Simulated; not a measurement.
# ZrB2 (P6/mmm): coupling and resistivity against added charge

Aim: follow the density of states, λ and the resistivity of ZrB2 (P6/mmm) as electrons are added or removed on a uniform background. The first relaxation steps of the session are not shown, so no cell shown is the starting entry, unless a step says so.

Method: DFT PBE, scalar-relativistic, plane waves, PAW; PAW set soft_1.

### 1. The cell after earlier relaxation steps

It takes space group P6/mmm (No. 191, hexagonal). Conventional cell: a = 3.170 Å, b = 3.170 Å, c = 3.545 Å, α = 90.00°, β = 90.00°, γ = 120.00°. Nearest to Zr lie 12 B at 2.55 Å. Nearest to B lie 3 B at 1.83 Å and 6 Zr at 2.55 Å. Farther neighbours are not listed.

### 2. Tight relaxation

Phonons are second derivatives about the minimum, so the remaining forces must be small: the thresholds are tightened. Earlier relaxation steps are not shown.

File input.yaml:

```yaml
crystal:
  lattice:
    - [3.1698361903, 0.0, 0.0]
    - [-1.5849180952, 2.7451586666, 0.0]
    - [0.0, 0.0, 3.5452196172]
  atoms:
    - { symbol: Zr, position: [0.0, 0.0, 0.0] }
    - { symbol: B, position: [0.3333333333, 0.6666666667, 0.5] }
    - { symbol: B, position: [0.6666666667, 0.3333333333, 0.5] }
kpoints:
  mp_grid: { grid: [9, 9, 8] }
hamiltonian:
  xc: pbe
  pseudopotentials: { kind: paw, paw: { folder: soft_1 } }
scf:
  occupations: { method: methfessel_paxton, width: 0.2 }
output:
  forces: true
  stress: true
  eigenvalues: true
relax:
  adjacent_minimum: "off"
  f_tol: 0.001
  max_steps: 60
  cell: { stress_tol: 0.01 }
```

Command:

```bash
$ dft run input.yaml --threads 4 --pin off --max-ram 12288MiB --backend cpu --events-out ev --progress --plain --runs-dir out
```

Numbers of over 12 decimals in the logs are rounded to 6 here.

What it wrote:

```text
[the first part of the log is left out]
  E_vxc        = -263.494740  (∫ρ·V_xc dr)
  E_paw        = -3120.186477  (= ΣΔE_a)
  E_vpaw       = -99.544813  (= ΣTr[D̂ρ^β])
  E_aug_tail   = -0.000011  (compensation charges beyond the density's cutoff)
  E_ewald      = -1312.575100
  E_smearing   = -0.001666  (= −TS)
  E_closure    = 0.000000  (closes the sum)
  Σ components = -4498.735751   (vs F -4498.735751, Δ=0.00e0)
--- Forces (eV/Å), atoms counted from 1 ---
  atom   1  Zr     0.00000000     0.00000000     0.00000000
  atom   2  B      0.00000000    -0.00000000     0.00000000
  atom   3  B      0.00000000     0.00000000    -0.00000000
  max |Σ_I F_I| component: 1.85e-17 eV/Å
--- Stress (GPa, compression-positive) ---
        0.003382       0.000000       0.000000
        0.000000       0.003382       0.000000
        0.000000       0.000000      -0.000573
  P = ⅓ Tr σ = 0.0021 GPa (0.021 kbar)
--- Band table (eV; the first three rows and the last of 60) ---
  k-point 0: bands = ["-32.9410", "-11.1251", "-10.5736", "-10.5736", "2.9821", "13.0896", "13.0896", "13.1197", "13.3338", "19.0845", "19.0845", "19.8364", "19.8364"]
  k-point 1: bands = ["-32.9383", "-11.1790", "-10.5699", "-10.5699", "3.2085", "11.8795", "13.2352", "13.2352", "14.5034", "18.1303", "18.1303", "19.3783", "19.3783"]
  k-point 2: bands = ["-32.9317", "-11.3062", "-10.5611", "-10.5611", "3.8171", "10.5068", "13.6586", "13.6586", "15.7618", "17.0106", "17.0106", "18.3071", "18.3071"]
  k-point 59: bands = ["-32.7939", "-11.2070", "-11.1727", "-11.1727", "6.9719", "6.9719", "10.7698", "13.0281", "13.0281", "19.7511", "21.6765", "21.6765", "22.2235"]
--- Relaxed structure (4 steps of the walk, 4 accepted, 1 SCFs on fresh bases) ---
  F+E_penalty+E_count = -4498.73575122 eV   max|allowed force component| = 1.974e-16 eV/Å   (the final SCF, on the basis selected at the relaxed cell)
  cell:  # Å, volume = 30.8580 Å³
    - [3.171548, 2.888311741921735e-11, 0.0]
    - [-1.585774, 2.746641, 0.0]
    - [0.0, 0.0, 3.542379]
  atoms:
    - { symbol: Zr, position: [0, 0, 0.0] }
    - { symbol: B, position: [0.333333, 0.666667, 0.5] }
    - { symbol: B, position: [0.666667, 0.333333, 0.5] }
```

Run time: 2 s. Hardware: 4 threads of Arm Neoverse V2, shared host; peak memory 0.35 GiB; 6.8 s of CPU time.

Little changed from the start: no atom moved by 0.005 Å and no cell edge by 0.1 %.

Numbers from this step:

```yaml
pressure: 0.002063 GPa
volume_per_atom: 10.29 Å³/atom
metallic_on_mesh: yes
gap_on_the_k_mesh: 0 eV
```

The largest force is now zero by symmetry and the largest stress component 0.0034 GPa, small enough for phonons.

### 3. Resistivity: q 3×3×2, k 9×9×6, scattering 12×12×12

Phonons, couplings and the Boltzmann equation in one run.

File input.yaml:

```yaml
crystal:
  lattice:
    - [3.1715480641, 0.0, 0.0]
    - [-1.5857740321, 2.7466411928, 0.0]
    - [0.0, 0.0, 3.5423785707]
  atoms:
    - { symbol: Zr, position: [0.0, 0.0, 0.0] }
    - { symbol: B, position: [0.3333333333, 0.6666666667, 0.5] }
    - { symbol: B, position: [0.6666666667, 0.3333333333, 0.5] }
kpoints:
  mp_grid: { grid: [9, 9, 6] }
hamiltonian:
  xc: pbe
  pseudopotentials: { kind: paw, paw: { folder: soft_1 } }
scf:
  occupations: { method: methfessel_paxton, width: 0.2 }
output:
  eigenvalues: true
phonons:
  method: dfpt
  qmesh: [3, 3, 2]
  temperatures: { t_max: 1000, t_step: 50 }
  qpath:
    path:
      - [[0.0, 0.0, 0.0], [0.5, 0.0, 0.0], [0.33333333, 0.33333333, 0.0], [0.0, 0.0, 0.0], [0.0, 0.0, 0.5], [0.5, 0.0, 0.5], [0.33333333, 0.33333333, 0.5], [0.0, 0.0, 0.5]]
      - [[0.5, 0.0, 0.5], [0.5, 0.0, 0.0]]
      - [[0.33333333, 0.33333333, 0.5], [0.33333333, 0.33333333, 0.0]]
    npoints: 10
  electrical_resistivity:
    mesh: [12, 12, 12]
    temperatures: [20.0, 50.0, 77.0, 100.0, 150.0, 200.0, 300.0, 400.0, 600.0, 800.0]
```

What it wrote:

```text
Warning: phonons: the dynamical matrix that this run interpolates holds no multipole term above the dipole-dipole one, and a site of this crystal is no centre of inversion, so its interpolated transverse optical and acoustic branches and sound speeds can stay off near Gamma, and the density of states and the thermodynamics with them. What a run solves at a wave vector of phonons.qpoints, Gamma apart, where the deck admits one, is free of this, and under fd what a larger phonons.supercell samples
[...]
Crystal: 3 atoms, lattice volume = 30.858 Å³
Basis set: ecut = 420 eV, 575 PW (Γ), exchange–correlation on 48×48×48 points (8 copies of the dense FFT grid, shifted against one another)
Bands: 13, of which v1, the nominal top of the filled ones, is band 9 counted from 1 (8 counted from 0)
Symmetry: 24 space group operations
k-points: 48 of 486
[...]
SCF iter   1: F=—  HF=-4499.299565 eV  |F-HF|=—  |Δ(HF+E_count)|=         —  Δρ=5.68e-2  dr2=1.87e0  ethr=3.10e-3  ⟨swp⟩=4.9  Hψ=3016  notcnv=0
[...]
SCF iter   8: F=-4498.738296 eV  HF=-4498.738296 eV  |F-HF|=1.82e-12  |Δ(HF+E_count)|=  1.09e-11  S|Δr|=    0.00e0  Δρ=1.66e-7  dr2=3.82e-12  ethr=1.00e-12  ⟨swp⟩=3.9  Hψ=2916  notcnv=0
SCF 1 converged in 8 iterations: F = -4498.738296 eV  dr2 = 3.82e-12
[...]
iter 1 solved again at ethr=9.14e-8 eV; its pass at ethr=3.10e-3 eV (dr2=1.64e-5 eV) is discarded
SCF iter   1: F=—  HF=-4498.738296 eV  |F-HF|=—  |Δ(HF+E_count)|=         —  Δρ=1.38e-6  dr2=3.14e-10  ethr=9.14e-8  ⟨swp⟩=3.0  Hψ=4929  notcnv=0
eigensolver tolerance schedule: the retry pair's looser diagonalisation over-reported the residual by 52413.18 of it (diagonalisation noise at an unbounded share of the residual, at the tolerance the schedule requests for it); recorded, not acted on — ethr = c·dr2/N_el stays at c = 1.0e-1
[...]
SCF iter   2: F=—  HF=-4498.738296 eV  |F-HF|=—  |Δ(HF+E_count)|=   1.19e-7  S|Δr|=    0.00e0  Δρ=9.74e-7  dr2=2.07e-10  ethr=1.74e-12  ⟨swp⟩=3.0  Hψ=1370  notcnv=0
[...]
SCF iter   4: F=-4498.738296 eV  HF=-4498.738296 eV  |F-HF|=0.00e0  |Δ(HF+E_count)|=  2.46e-11  S|Δr|=    0.00e0  Δρ=1.37e-7  dr2=2.27e-12  ethr=1.00e-12  ⟨swp⟩=1.1  Hψ=1843  notcnv=0
SCF 2 converged in 4 iterations: F = -4498.738296 eV  dr2 = 2.27e-12
phonons: the bands overlap, so this run is a metal and interpolates without the dipole-dipole term. If the crystal is really an insulator or semiconductor, its LO-TO splitting is missing
NSCF: frozen V_eff on 48 k-points
[...]
DFPT response loops at q = (0, 0, 0) (fractional): preconditioner auto → Kerker (q_TF=auto, 2.494 Å⁻¹) (partly filled bands, converged f_vac=0.000); β = 1.00, the filter's whole step (`scf.mixing.beta` (0.50) is not read by the response loops under this deck's `scf.mixing.preconditioner`; to damp them name `kerker` or `kerker_dos`, under which they read `scf.mixing.beta`, and type it under 1.00, their step now; both keys bind the ground state too); Broyden in place of MSR1
[...]
SCF iter   1: F=—  HF=-4499.299565 eV  |F-HF|=—  |Δ(HF+E_count)|=         —  Δρ=5.68e-2  dr2=1.87e0  ethr=3.10e-3  ⟨swp⟩=4.9  Hψ=3016  notcnv=0
[...]
SCF iter   8: F=-4498.738296 eV  HF=-4498.738296 eV  |F-HF|=2.73e-12  |Δ(HF+E_count)|=  1.09e-11  S|Δr|=    0.00e0  Δρ=1.66e-7  dr2=3.77e-12  ethr=1.00e-12  ⟨swp⟩=1.1  Hψ=1874  notcnv=0
SCF 3 converged in 8 iterations: F = -4498.738296 eV  dr2 = 3.77e-12
[...]
SCF converged after 8 iterations
Stability not checked: this state was not tested for a lower state beside it, because cold or Methfessel-Paxton smearing, or corrected tetrahedra, fill the levels in a way that the test cannot read (fill_not_monotonic; see scf.lower_state_search)
Free energy (F): -4498.738296 eV
[...]
Internal energy: -4498.737004 eV  (E = F + TS)
E sigma→0 (E₀):  -4498.737973 eV
Entropy (-TS):   -0.001292 eV (-0.431 meV/atom)
Fermi energy:    15.743601 eV
[...]
--- Band table (eV; the first three rows and the last of 48) ---
  k-point 0: bands = [... 5 lower, 13.0894, 13.0894, 13.1203, 13.3338, 19.0836, 19.0836, 19.8375, 19.8375]
  k-point 1: bands = [... 5 lower, 11.4204, 13.3466, 13.3466, 14.9213, 17.7211, 17.7211, 19.0641, 19.0641]
  k-point 2: bands = [... 5 lower, 9.6649, 14.0666, 14.0666, 16.4793, 16.4793, 16.5713, 17.5072, 17.5072]
  k-point 47: bands = [... 5 lower, 6.9704, 10.7668, 13.0300, 13.0300, 19.7491, 21.6754, 21.6754, 22.2250]
--- Phonons (Γ-DFPT): 4 representative perturbations + reference (Σ response iterations 15) ---
  ASR residual: 4.119e-5 → 0.000e0 eV/Å²; symmetrization residual: 2.632e-8 eV/Å²
  ASR residual per site (eV/Å²): 4.12e-5 3.27e-6 3.27e-6
  Γ frequencies (cm⁻¹): 0.00 0.00 0.00 445.68 445.68 465.74 531.35 765.96 765.96
--- Phonons (arbitrary-q DFPT): 6 irreducible q on the 3×3×2 mesh ---
  q = [0.0000, 0.0000, 0.0000] (star 1, of the zone-centre solve; hermiticity 3.54e-9, symmetrization 2.17e-11): -0.00 -0.00 0.00 445.68 445.68 465.74 531.35 765.96 765.96
  q = [0.0000, 0.0000, -0.5000] (star 1, 4 solved perturbations in 296 linear systems a pass and spin channel, the states on 100 of 486 k-point pairs; hermiticity 9.76e-10, symmetrization 4.88e-10): 209.30 209.30 241.98 402.02 402.02 494.98 615.26 770.72 770.72
  q = [0.0000, 0.3333, 0.0000] (star 6, 6 solved perturbations on 180 of 486 k-point pairs; hermiticity 3.96e-9, symmetrization 1.46e-10): 197.35 202.87 258.60 485.18 504.24 541.92 591.00 699.69 759.20
[...]
sum rule: each row above includes the acoustic sum rule's correction from the zone centre's row sums; it moved no ω² by more than (0.35 cm⁻¹)²
  mesh force constants: q→R imaginary residual 0.00e0; ASR residual 4.119e-5 → 0.000e0 eV/Å²; symmetrization residual 1.776e-14 eV/Å²
  interpolated dispersion: 93 rows × 9 modes
  density of states and harmonic sums: on the 24×24×18 q-mesh, interpolated from the force constants of a 3×3×2 supercell (no non-analytic term)
  largest difference from the sums on the solved wave vectors: F 2.79e-2 eV, S 4.23e-5 and C_V 1.43e-5 eV/K
  zero-point energy: 0.265986 eV/cell   skipped modes (ω ≤ 0): 3   left out of the sums: 3.22e-5 of the cell's modes: C_V's classical limit lies that fraction below 3 k_B per atom; for a crystal, a wire or a layer, F and S can be off by more, and a phonons.interpolated_qmesh denser along its periods is the remedy for the sampling
--- Electrical resistivity: potentials and phonons of a 3×3×2 supercell ---
  scattering by harmonic phonons alone, with no dipole-dipole term; scattering by other electrons, impurities, surfaces and spin disorder is left out, and so is spin–orbit coupling
  the resistivity is that of a variational response, whose dependence on the energy is improved iteratively
  at the Fermi level of each mesh (of a tensor a third of its trace):
           mesh   spin    states/(eV spin)  plasma energy (eV)         λ      λ_tr    ħω_log (meV)
       12×12×12                     0.1331              4.1869    0.1111    0.1169          43.931
          6×6×6                     0.1334              4.3426    0.1094    0.1161          46.385
          3×3×3                     0.1517              3.4266    0.1240    0.1102          48.977
  resistivity on the deck's mesh, µΩ·cm:
     T (K)       trace/3  mesh converged            xx            yy            zz    lowest order   relaxation time
     20.00     1.8521e-4              no     1.6974e-4     1.6974e-4     2.1616e-4       5.0980e-4         2.7509e-4
     50.00     2.6846e-2              no     2.6976e-2     2.6976e-2     2.6585e-2       5.1219e-2         2.7738e-2
     77.00     1.9538e-1              no     1.9130e-1     1.9130e-1     2.0356e-1       2.9014e-1         1.9751e-1
    100.00     4.8578e-1              no     4.6946e-1     4.6946e-1     5.1843e-1       6.2722e-1         4.8613e-1
    150.00      1.4246e0              no      1.3634e0      1.3634e0      1.5470e0        1.6318e0          1.4132e0
    200.00      2.6420e0              no      2.5240e0      2.5240e0      2.8780e0        2.8990e0          2.6117e0
    300.00      5.5178e0              no      5.2704e0      5.2704e0      6.0127e0        5.7981e0          5.4352e0
    400.00      8.5333e0              no      8.1450e0      8.1450e0      9.3099e0        8.8108e0          8.3926e0
    600.00      1.4387e1              no      1.3674e1      1.3674e1      1.5813e1        1.4792e1          1.4126e1
    800.00      2.0015e1              no      1.8914e1      1.8914e1      2.2218e1        2.0759e1          1.9623e1
  mean free path at 20 K (of a tensor a third of its trace): 1973913 nm by what each carries, 1375052 by the Fermi surface alone
  Hall coefficient in a weak field at 20 K (a third of the trace): -1.600e-9 m³/C (as a tensor it moves by 32.3 % between the two finest meshes); by each state's relaxation time: -2.825e-9 m³/C; by a constant relaxation time: -2.069e-9 m³/C
[...]
the resistivity times a path that all electrons share, by the Fermi surface of the deck's mesh alone (a third of the trace): 2.513e-15 Ω·m²
  not converged in the mesh (λ; λ_tr; the resistivity at 20 K by 95.51 %; the resistivity at 50 K by 42.68 %; the resistivity at 77 K by 28.41 %; the resistivity at 100 K by 23.98 %; the resistivity at 150 K by 19.57 %; the resistivity at 200 K by 17.38 %; the resistivity at 300 K by 14.88 %; the resistivity at 400 K by 13.47 %; the resistivity at 600 K by 11.78 %; the resistivity at 800 K by 10.53 %): between neighb [...]
  vibrations of 18 cells: unjudged by the run; compare a larger repeat
  the changes of the potential over all sites missed a rigid shift's by 0.00 % (the site terms' by 0.02 %)
  between the force constants' wavevectors the phonons are obtained by Fourier interpolation alone: along a vector of fewer than three repeats the shortest translation of the supercell is 7.085 Å, and under 7.500 Å the phonon self-energy is left out by default: enlarge phonons.supercell (under dfpt, phonons.qmesh)
```

Elapsed: 50 s, on 4 threads; peak memory 0.59 GiB.

Numbers from this step:

```yaml
zero_point_energy: 0.2660 eV/cell
share_of_imaginary_modes_in_the_plain_interpolation_between_solved_wavevectors: 0
highest_frequency_solved_or_plainly_interpolated: 770.7 cm⁻¹
debye_temperature_second_moment: 959 K
resistivity_at_300_k: 5.518 μΩ cm, mean of the axes
coupling_constant_lambda: 0.1111
density_of_states_at_the_fermi_level: 0.1331 states/eV a spin and cell
log_mean_phonon_energy_omega_log: 43.93 meV
transport_coupling_constant_lambda_tr: 0.113, 0.113, 0.1247 (xx, yy, zz)
drude_plasma_energy: 4.184, 4.184, 4.192 eV (xx, yy, zz)
resistivity_times_mean_free_path: 25.21, 25.21, 24.97 × 10⁻¹⁶ Ω m² (xx, yy, zz)
second_moment_phonon_energy_omega: 55.45 meV, from the broadened α²F curve
```

Solved on the 3×3×2 mesh alone; all other wavevectors are interpolated. The phonon branches at the labelled points (cm⁻¹):

| point | branch 1 | branch 2 | branch 3 | branch 4 | branch 5 | branch 6 | branch 7 | branch 8 | branch 9 |
| --- | --- | --- | --- | --- | --- | --- | --- | --- | --- |
| Γ | 0 | 0 | 0 | 446 | 446 | 466 | 531 | 766 | 766 |
| halfway | 166 | 169 | 229 | 466 | 490 | 530 | 539 | 724 | 767 |
| M | 220 | 230 | 278 | 512 | 520 | 544 | 672 | 681 | 724 |
| halfway | 234 | 234 | 273 | 526 | 543 | 550 | 651 | 699 | 714 |
| K | 240 | 258 | 258 | 537 | 537 | 627 | 640 | 640 | 732 |
| halfway | 187 | 187 | 242 | 483 | 498 | 540 | 550 | 723 | 757 |
| Γ | 0 | 0 | 0 | 446 | 446 | 466 | 531 | 766 | 766 |
| halfway | 139 | 139 | 173 | 427 | 427 | 480 | 575 | 768 | 768 |
| A | 209 | 209 | 242 | 402 | 402 | 495 | 615 | 771 | 771 |
| halfway | 223 | 228 | 229 | 461 | 514 | 523 | 607 | 739 | 760 |
| L | 223 | 242 | 250 | 509 | 537 | 581 | 655 | 708 | 714 |
| halfway | 227 | 245 | 251 | 539 | 548 | 572 | 652 | 691 | 714 |
| H | 232 | 250 | 250 | 552 | 552 | 620 | 642 | 642 | 718 |
| halfway | 222 | 233 | 234 | 485 | 518 | 542 | 602 | 734 | 751 |
| A | 209 | 209 | 242 | 402 | 402 | 495 | 615 | 771 | 771 |
| jump to L | 223 | 242 | 250 | 509 | 537 | 581 | 655 | 708 | 714 |
| halfway | 227 | 232 | 264 | 511 | 529 | 563 | 668 | 690 | 720 |
| M | 220 | 230 | 278 | 512 | 520 | 544 | 672 | 681 | 724 |
| jump to H | 232 | 250 | 250 | 552 | 552 | 620 | 642 | 642 | 718 |
| halfway | 236 | 254 | 254 | 544 | 544 | 623 | 641 | 641 | 726 |
| K | 240 | 258 | 258 | 537 | 537 | 627 | 640 | 640 | 732 |

The phonon branches as a text plot (rows in cm⁻¹):

```
    755 |******        *****************         *****
    723 |   ** ***********            ************    ***********
    690 |     *****                       **   *       *****
    658 |      ***** *                  ***** *       ***  *
    626 |     *     ***          ****        ***   ***      *****
    594 |          * * *        *    *****  * * ***   *
    562 |    *    *     *     **      *   *******      **** **
    530 |*********************       ******** ****    ******  ***
    498 |   *****      ****     *****  ***      ************
    466 |*****           *******    ***           **
    434 |**                *****   **              **
    401 |                       ****                 *
    369 |
    337 |
    305 |
    273 |     **********                                ****    *
    241 |   ** ******** *        ********************************
    209 |     ***     ** *      **********      *******   **
    177 |  ***          * *    **
    145 |                *     *
    112 | **              *   *
     80 | *                * **
     48 |*                 * *
     16 |                   *
         Γ      M   K       Γ     A      L   H      A|L   M|H   K
```

The Eliashberg function α²F has structure finer than the step of the table below, so its rows give means over 2.5 meV, whole bins alone (the curve runs from 0.373 to 95.2 meV). Peaks (meV: height): α²F 28.74: 0.160, 67.56: 0.135, 79.51: 0.0564, 89.21: 0.0985; α²F tr 28.74: 0.175, 67.56: 0.166, 79.51: 0.0657, 89.21: 0.115.

The Eliashberg function α²F by phonon energy; means over each step:

| phonon energy (meV) | α²F | α²F tr |
| --- | --- | --- |
| 5.0 | 1.3e-5 | 1.3e-5 |
| 7.5 | 1.7e-4 | 1.7e-4 |
| 10.0 | 5.0e-4 | 4.3e-4 |
| 12.5 | 9.7e-4 | 7.4e-4 |
| 15.0 | 0.00175 | 0.00140 |
| 17.5 | 0.00293 | 0.00244 |
| 20.0 | 0.00508 | 0.00454 |
| 22.5 | 0.0103 | 0.0102 |
| 25.0 | 0.0261 | 0.0260 |
| 27.5 | 0.109 | 0.116 |
| 30.0 | 0.112 | 0.114 |
| 32.5 | 0.0534 | 0.0543 |
| 35.0 | 0.00369 | 0.00466 |
| 37.5 | 0 | 0 |
| 40.0 | 0 | 0 |
| 42.5 | 0 | 0 |
| 45.0 | 0 | 0 |
| 47.5 | 0 | 0 |
| 50.0 | 1.6e-4 | 6.5e-5 |
| 52.5 | 0.00150 | 9.7e-4 |
| 55.0 | 0.00700 | 0.00534 |
| 57.5 | 0.0126 | 0.0122 |
| 60.0 | 0.0228 | 0.0250 |
| 62.5 | 0.0617 | 0.0684 |
| 65.0 | 0.0910 | 0.0951 |
| 67.5 | 0.114 | 0.133 |
| 70.0 | 0.0829 | 0.0909 |
| 72.5 | 0.0526 | 0.0544 |
| 75.0 | 0.0252 | 0.0251 |
| 77.5 | 0.0221 | 0.0247 |
| 80.0 | 0.0352 | 0.0392 |
| 82.5 | 0.00945 | 0.0111 |
| 85.0 | 0.0173 | 0.0220 |
| 87.5 | 0.0457 | 0.0539 |
| 90.0 | 0.0640 | 0.0738 |
| 92.5 | 0.0481 | 0.0510 |

Resistivity, by row:

| T (K) | ρ_xx (μΩ cm) | ρ_yy | ρ_zz | ρ by Ziman's lowest order, mean | ρ by relaxation times, mean | within 2 % of the coarser mesh |
| --- | --- | --- | --- | --- | --- | --- |
| 20 | 1.70e-4 | 1.70e-4 | 2.16e-4 | 5.10e-4 | 2.75e-4 | no |
| 50 | 0.02698 | 0.02698 | 0.02659 | 0.05122 | 0.02774 | no |
| 77 | 0.1913 | 0.1913 | 0.2036 | 0.2901 | 0.1975 | no |
| 100 | 0.4695 | 0.4695 | 0.5184 | 0.6272 | 0.4861 | no |
| 150 | 1.363 | 1.363 | 1.547 | 1.632 | 1.413 | no |
| 200 | 2.524 | 2.524 | 2.878 | 2.899 | 2.612 | no |
| 300 | 5.27 | 5.27 | 6.013 | 5.798 | 5.435 | no |
| 400 | 8.145 | 8.145 | 9.31 | 8.811 | 8.393 | no |
| 600 | 13.67 | 13.67 | 15.81 | 14.79 | 14.13 | no |
| 800 | 18.91 | 18.91 | 22.22 | 20.76 | 19.62 | no |

(Part 1 of 4 ends here.)

[Logs are printed without paths, hosts, clocks, repeated set-up lines and the standing remarks that a program may print on its own settings, such as how far it seeks lower states.]

[Hosts, paths, dates, database ids (printed as entryN), source tags and the programs' standing remarks are cut or masked in the printed files.]
